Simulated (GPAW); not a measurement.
**A GW run on GeS (honeycomb monolayer) in GPAW, with inputs changed**

Aim: change inputs of a GW run on GeS (honeycomb monolayer) and see what moves.

Main program and level: GPAW 26.7.0; LDA and many-body steps on it, plane waves.

**1. The structure**

The cell holds 2 atoms: 1 Ge and 1 S. Its edges and angles: a = 3.375 Å, b = 3.375 Å, c = 11.400 Å, α = 90.0°, β = 90.0°, γ = 120.0°. Vacuum lies along c.

Coordinates:

```xyz
2
Lattice="3.3747 0.0000 0.0000 -1.6874 2.9226 0.0000 0.0000 0.0000 11.4000" Properties=species:S:1:pos:R:3
Ge    0.0000    1.9484    5.0173
S     1.6874    0.9742    6.3827
```

The structure was relaxed with LDA. The runs that relaxed it are not among those shown.

**2. Base**

This step: GPAW 26.7.0; G0W0 on LDA, plane waves, PAW.

G0W0 replaces the xc potential by the self-energy, built once from these orbitals. Only a window of levels is corrected, while the sums run over the empty bands that the input names.

run.py reads:

```python
import json
import numpy as np
from gpaw.mpi import world
from gpaw.response.g0w0 import G0W0

gw = G0W0('full.gpw',
    filename='gw',
    kpts=[0, 6, 8, 12],
    bands=(3, 7),
    ecut=24,
    nbands=30,
    truncation='2D',
    integrate_gamma='sphere',
    q0_correction=True,
    frequencies={'type': 'nonlinear', 'domega0': 0.15, 'omega2': 15.0},
    eta=0.1,
    nblocksmax=True)
gw.calculate()
res = {mode: {k: v for k, v in r.items() if k != 'sigma_eskwn'}
       for mode, r in gw.all_results.items()}

if world.rank == 0:
    with open('result.json', 'w') as f:
        json.dump(res, f, default=lambda x: x.tolist())
```

Launch:

```
$ mpirun -n 4 gpaw python run.py
```

Numbers of over 12 decimals in the logs are rounded to 6 here.

Output:

```text
Using integrator: PointIntegrator
NonLinearFrequencyDescriptor(from 0.000 to 37.613 eV, 124 points)
Nonperiodic BCs:  [False False  True]
Using integrator: PointIntegrator
NonLinearFrequencyDescriptor(from 0.000 to 37.613 eV, 124 points)
Nonperiodic BCs:  [False False  True]
Applying analytical 2D correction to W:
    Evaluating Gamma point contribution to W on a 11x11x1 grid
  ___  _ _ _
 |   || | | |
 | | || | | |
 |__ ||_____|
 |___|

BZ k-points: Symmetries present (total): 6

  [... matrices ...]
144 k-points: 12 x 12 x 1 Monkhorst-Pack grid + [1/24,1/24,0.000000]
19 k-points in the irreducible part of the Brillouin zone
       k-points in crystal coordinates                weights
   0:    -0.00000000   -0.00000000    0.00000000          1/144
   1:     0.08333333   -0.00000000    0.00000000          6/144
   2:     0.16666667   -0.08333333    0.00000000          6/144
   3:     0.16666667   -0.00000000    0.00000000          6/144
   4:     0.25000000   -0.08333333    0.00000000         12/144
   5:     0.25000000   -0.00000000    0.00000000          6/144
   6:     0.33333333   -0.16666667    0.00000000          6/144
   7:     0.33333333   -0.08333333    0.00000000         12/144
   8:     0.33333333   -0.00000000    0.00000000          6/144
   9:     0.33333333    0.33333333    0.00000000          2/144
          ...
  18:     0.50000000    0.50000000    0.00000000          3/144

Distributing spins, k-points and bands (1 x 4 x 4) over 1 process
Number of blocks: 4

Quasi particle states:
k-points (IBZ indices): [0, 6, 8, 12]
Band range: (3, 7)
  [... matrices ...]
Computational parameters:
Plane wave cut-off: 24 eV
Number of bands: 30
Coulomb cutoff: 2D
Broadening: 0.1 eV

fxc modes: GW
Kernel: RPA
Using full-frequency real axis integration
Summing all q:

Calculating screened Coulomb potential
2D Coulomb truncation
NonLinearFrequencyDescriptor(from 0.000 to 37.613 eV, 124 points)
Removing empty qpoint cache files...

Calculating chi0 body with:
    Ground state adapter containing:
    Number of spins: 1
    Number of kpoints: 144
    Number of irreducible kpoints: 19
    Number of completely occupied states: 5
    Number of partially occupied states: 5
    Occupied states memory: 1.38427734375 M / cpu

    Linear response parametrization:
    q_c: [-2.0816681711721685e-17, -2.0816681711721685e-17, 0.0]
    Number of frequency points: 124
    Planewave cutoff: 24.0
    Number of bands: 30
    Number of planewaves: 39
    Broadening (eta): 0.1
    comm.size: 4
    kncomm.size: 1
    blockcomm.size: 4

    Memory estimate of potentially large arrays:
        chi0_wGG: 0.719467 M / cpu
Integrating chi0 body.

Symmetries of q_c:
    Direct symmetries (Uq -> q): 6
    Indirect symmetries (TUq -> q): 6
In total 12 allowed symmetries.

  [... matrices ...]
19 groups of equivalent kpoints. 86.805556% reduction.

Integral kind: spectral function
Integrating chi0 head and wings.

Symmetries of q_c:
    Direct symmetries (Uq -> q): 6
    Indirect symmetries (TUq -> q): 6
In total 12 allowed symmetries.

  [... matrices ...]
19 groups of equivalent kpoints. 86.805556% reduction.

Integral kind: spectral function wings

Calculating chi0 body with:
    Ground state adapter containing:
    Number of spins: 1
    Number of kpoints: 144
    Number of irreducible kpoints: 19
    Number of completely occupied states: 5
    Number of partially occupied states: 5
[... the further q-points ...]

Results:
f:      Occupation numbers
eps:     KS-eigenvalues [eV]
vxc:     KS vxc [eV]
exx:     Exact exchange [eV]
sigma:   Self-energies [eV]
dsigma:  Self-energy derivatives
Z:       Renormalization factors
qp:      QP-energies [eV]

k-point 0 (0): (-0.000, -0.000, 0.000)                GW
band       f     eps     vxc     exx   sigma  dsigma       Z      qp
                                                                   GW
   3   1.000  -2.549 -16.287 -18.309   2.211  -0.317   0.759  -2.406
   4   1.000  -2.549 -16.287 -18.309   2.211  -0.317   0.759  -2.406
   5   0.000   1.096 -13.544  -8.866  -2.497  -0.264   0.791   2.822
   6   0.000   3.166 -14.241  -8.693  -2.950  -0.346   0.743   5.097

k-point 1 (6): (0.333, -0.167, 0.000)                GW
band       f     eps     vxc     exx   sigma  dsigma       Z      qp
                                                                   GW
   3   1.000  -4.409 -14.731 -17.310   2.541  -0.371   0.729  -4.436
   4   1.000  -2.381 -13.757 -15.827   1.911  -0.330   0.752  -2.500
[...]
k-point 2 (8): (0.333, -0.000, 0.000)                GW
band       f     eps     vxc     exx   sigma  dsigma       Z      qp
                                                                   GW
[...]
k-point 3 (12): (0.417, -0.000, 0.000)                GW
band       f     eps     vxc     exx   sigma  dsigma       Z      qp
                                                                   GW
[...]
4   1.000  -3.004 -14.045 -16.102   1.978  -0.349   0.741  -3.063
   5   0.000   0.097 -12.305  -8.234  -2.212  -0.285   0.778   1.544
   6   0.000   1.932 -11.720  -7.114  -2.617  -0.302   0.768   3.459
```

It took 74 s on 4 MPI ranks of Arm Neoverse V1, shared host; peak memory 1.8 GiB.

This step gave:

```
G0W0 gap on the mesh                         : 3.950 eV
least direct G0W0 gap on the computed points : 4.227 eV
Z at the valence top                         : 0.7593
Z at the conduction bottom                   : 0.7783
starting gap on the mesh                     : 2.477 eV
k of the valence top                         : 0, 0, 0
k of the conduction bottom                   : 0.4167, 0, 0
```

The gap on the mesh goes from 2.48 eV to 3.95 eV, a correction of +1.47 eV.

**3. Point outside the list**

run.py: that of step 2 with these lines changed.

```diff
@@ -7,6 +7,6 @@
     filename='gw',
-    kpts=[0, 6, 8, 12],
+    kpts=[24],
     bands=(3, 7),
-    ecut=24,
-    nbands=30,
+    ecut=32,
+    nbands=46,
     truncation='2D',
```

Launch:

```
$ mpirun -n 4 gpaw python run.py
```

Output:

```text
Using integrator: PointIntegrator
NonLinearFrequencyDescriptor(from 0.000 to 45.173 eV, 135 points)
Nonperiodic BCs:  [False False  True]
Using integrator: PointIntegrator
NonLinearFrequencyDescriptor(from 0.000 to 45.173 eV, 135 points)
Nonperiodic BCs:  [False False  True]
Applying analytical 2D correction to W:
    Evaluating Gamma point contribution to W on a 11x11x1 grid
  ___  _ _ _
 |   || | | |
 | | || | | |
 |__ ||_____|
 |___|

--- the script ended with ---
IndexError: index 24 is out of bounds for axis 0 with size 19
```

Wall time 13 s (4 MPI ranks); peak memory 0.67 GiB.

The run stopped with an error after 13 s.

The program's words: IndexError: index 24 is out of bounds for axis 0 with size 19

The fault put into this input: point outside the list.

**4. The runs together**

Times are wall times on 4 MPI ranks of Arm Neoverse V1, shared host, good to a factor of about two.

```
 run     mesh  bands  screening cutoff (eV)  DFT gap (eV)  gap on the mesh (eV)  direct (eV)  time
base  12×12×1     30                     24         2.477                 3.950        4.227  74 s
```

**5. What came out**

| Property | Result |
| --- | --- |
| base | 3.950 eV |
| known limits | not at the basis limit; no spin-orbit coupling |

**Reading.** Bands and cutoff are finite, so the gap is not at the basis limit. The miss can reach some tenths of an eV and take either sign; the mesh is an error of its own. These stock PAW sets were not made for GW; the filled d or f shell of Ge lies in the frozen core, which bears on start and correction. Mesh or cutoff lie under what a gap needs, so these runs test behaviour and cost; their gaps are not to be quoted. The many-body steps are scalar-relativistic: spin-orbit coupling is not in them.

[Paths, hosts, dates, memory and timing lines, banners, echoed tables and standing remarks are left out of the program output.]

[Logs are printed without paths, hosts, clocks, repeated set-up lines and the standing remarks that a program may print on its own settings, such as how far it seeks lower states.]

[Runs of the session that timed out or met a known fault of the program may be left out.]

[Hosts, paths, dates, database ids (printed as entryN), source tags and the programs' standing remarks are cut or masked in the printed files.]
